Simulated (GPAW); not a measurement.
# 1T-PdSTe monolayer in an electric field, part 2 of 2

Aim: the dipole that a field along the normal induces in 1T-PdSTe monolayer.

GPAW 26.7.0; GPAW, PAW setups; layer in a repeated cell with vacuum, relaxation of atoms and in-plane cell (the session's first sound run).

So far. Step 9 (Field on): The dipole is now -0.0320 e Å, against -0.10 in the run without a field.

## 10. Field on

Level of this step: GPAW, PAW setups; slab in vacuum (GPAW).

File run.py:

```python
import json
import numpy as np
from ase import Atoms
from gpaw import GPAW, PW
from gpaw.external import ConstantElectricField

slab = Atoms(
    ['Te', 'Pd', 'S'],
    positions=[
        [1.90011, 1.09703, 9.00000],
        [-0.00000, 0.00000, 10.44199],
        [0.00000, 2.19406, 11.61726]],
    cell=[[3.80021, 0.0, 0.0], [-1.90011, 3.29109, 0.0], [0.0, 0.0, 20.6173]],
    pbc=[True, True, False])

slab.calc = GPAW(mode=PW(400), xc='PBE', kpts={'size': (9, 9, 1), 'gamma': True},
                 occupations={'name': 'fermi-dirac', 'width': 0.05}, nbands='160%',
                 convergence={'density': 1e-05}, maxiter=200,
                 poissonsolver={'dipolelayer': 'xy'},
                 external=ConstantElectricField(0.3, [0, 0, 1]),
                 symmetry={'tolerance': 1e-3}, txt='slab.txt')
result = {}
energy = slab.get_potential_energy()
fermi = slab.calc.get_fermi_level()
v = slab.calc.get_electrostatic_potential().mean((0, 1)) - fermi
n = slab.calc.get_pseudo_density().mean((0, 1))
L = slab.cell[2, 2]
z = np.arange(len(v)) * L / len(v)
low, high = slab.positions[:, 2].min(), slab.positions[:, 2].max()
below, above = np.interp([low - 6.8, high + 6.8], z, v)
slopes = [np.interp(x, z, np.gradient(v, z)) for x in (low - 6.8, high + 6.8)]
eps = np.array([[slab.calc.get_eigenvalues(k, s) for k in range(len(slab.calc.get_ibz_k_points()))]
                for s in range(slab.calc.get_number_of_spins())]) - fermi
top, bottom = eps[eps < 0].max(), eps[eps > 0].min()
dipole = slab.get_dipole_moment()[2]
print(f'energy {energy:.4f} eV, Fermi level {fermi:.4f} eV, dipole {dipole:.5f} e A')
print(f'potential 6.8 A off the faces, from the Fermi level: lower {below:.4f} eV, upper {above:.4f} eV')
print(f'slope of the potential there: lower {slopes[0]:.5f}, upper {slopes[1]:.5f} eV/A')
print(f'nearest levels on the mesh: {top:.4f} and {bottom:.4f} eV')
print('magnetic moment', round(slab.get_magnetic_moment(), 3))
result.update(energy=energy, fermi=fermi, dipole=dipole, below=below, above=above, slopes=slopes, edges=[top, bottom],
              z=z.tolist(), v=v.tolist(), n=n.tolist(), positions=slab.positions.tolist(),
              forces=slab.get_forces(apply_constraint=False).tolist(), moments=slab.get_magnetic_moments().tolist())
json.dump(result, open('result.json', 'w'))
```

Started as:

```
> OMP_NUM_THREADS=1 OPENBLAS_NUM_THREADS=1 python run.py
```

Output:

```text
energy -11.5472 eV, Fermi level -2.1815 eV, dipole 0.00286 e A
potential 6.8 A off the faces, from the Fermi level: lower 5.2953 eV, upper 5.2539 eV
slope of the potential there: lower 0.00003, upper -0.00006 eV/A
nearest levels on the mesh: -0.2384 and 0.2083 eV
magnetic moment 0.0
```

Wall time 96 s (1 thread of AMD EPYC 9R14 (Zen 4), shared host); peak memory 0.31 GiB.

Table of electrostatic potential energy of an electron (without an applied field's), less the Fermi level, planar mean by z:

```csv
z (Å),"electrostatic potential energy of an electron (without an applied field's), less the Fermi level, planar mean (eV)"
0,5.27
1,5.30
2,5.30
3,5.30
4,5.30
5,5.29
6,5.27
7,5.00
8,1.49
9,-17.5
10,-7.76
11,-6.98
12,-4.51
13,4.79
14,5.23
15,5.25
16,5.25
17,5.25
18,5.25
19,5.25
20,5.25
```

The dipole is now 0.00286 e Å, against -0.10 in the run without a field.

## 11. The series

The members are put on one axis.

This step: induced dipole against applied field (GPAW 26.7.0).

Dipole along the normal against field:

```csv
field (V/Å),dipole along the normal (e·Å)
-0.200,-0.171
-0.100,-0.136
-0.050,-0.119
0.000,-0.102
0.050,-0.0841
0.100,-0.0668
0.200,-0.0320
0.300,0.00286
```

## 12. A changed run

One more run, with changed settings.

This step: GPAW, PAW setups; slab in vacuum (GPAW 26.7.0).

Edit run.py of step 10 so:

```diff
@@ -17,5 +17,5 @@
                  occupations={'name': 'fermi-dirac', 'width': 0.05}, nbands='160%',
-                 convergence={'density': 1e-05}, maxiter=200,
+                 convergence={'density': 1e-05}, maxiter=50,
                  poissonsolver={'dipolelayer': 'xy'},
-                 external=ConstantElectricField(0.3, [0, 0, 1]),
+                 external=ConstantElectricField(3.0, [0, 0, 1]),
                  symmetry={'tolerance': 1e-3}, txt='slab.txt')
```

Output:

```text
energy -13.9525 eV, Fermi level -6.4089 eV, dipole 1.98121 e A
potential 6.8 A off the faces, from the Fermi level: lower 26.4509 eV, upper -0.2835 eV
slope of the potential there: lower -2.01085, upper 0.03119 eV/A
nearest levels on the mesh: -0.0315 and 0.0326 eV
magnetic moment 0.0
```

Wall time 2 min (1 thread); peak memory 0.31 GiB.

The run finished. A setting was moved off its sound value on purpose, so it serves as a test and not as the result.

The fault put into the input: a field far too strong (field = 3.0).

The two runs compared:

```csv
quantity,this run,sound run,difference
dipole along the normal (e·Å),1.9812,-0.10188,2.08
```

The dipole along the normal changes sign: 1.98 e·Å against -0.102 e·Å.

## 13. Outcome

- work function, upper and lower face (Fermi level placed in the gap by the smearing): 5.936 and 4.468 eV
- ionisation energy from the upper face (highest filled level on the mesh): 6.18 eV
- electron affinity from the upper face (lowest empty Kohn-Sham level on the mesh): 5.72 eV
- dipole along the normal: -0.102 e Å
- induced dipole per field: 0.347 e Å per V/Å
- out-of-plane polarisability per area, α/(ε0 A): 5.02 Å

**Reading.** The field induces 0.347 e Å per V/Å, a polarisable thickness α/(ε0 A) of 5.02 Å beside 2.62 Å between the outermost nuclei. A perfect conductor would give the distance between its two image planes; a dielectric of thickness t gives t(1 - 1/ε). The two faces differ by 1.5 eV, the step that the slab's dipole makes (e p/(ε0 A) gives 1.5 eV), so the dipole layer is needed. The levels nearest the Fermi level on the mesh lie 0.455 eV apart, so the slab is gapped there: the smearing puts the Fermi level inside the gap, and from either face the ionisation energy is the work function plus 0.24 eV. Both are Kohn-Sham levels on the mesh, and semilocal gaps are too small, so the affinity tends to come out too large and the ionisation energy too small. The induced dipole is linear in the field over this range. With elements this heavy, spin-orbit coupling can move band edges by tenths of an eV. The relaxation of atoms and cell ran in a fully periodic cell without the dipole layer, so the atoms of this polar layer felt a small spurious field. The layer's cell and atoms come from the relaxation; spin-orbit coupling and temperature are left out.

[Logs are printed without paths, hosts, clocks, repeated set-up lines and the standing remarks that a program may print on its own settings, such as how far it seeks lower states.]

[Hosts, paths, dates, database ids (printed as entryN), source tags and the programs' standing remarks are cut or masked in the printed files.]
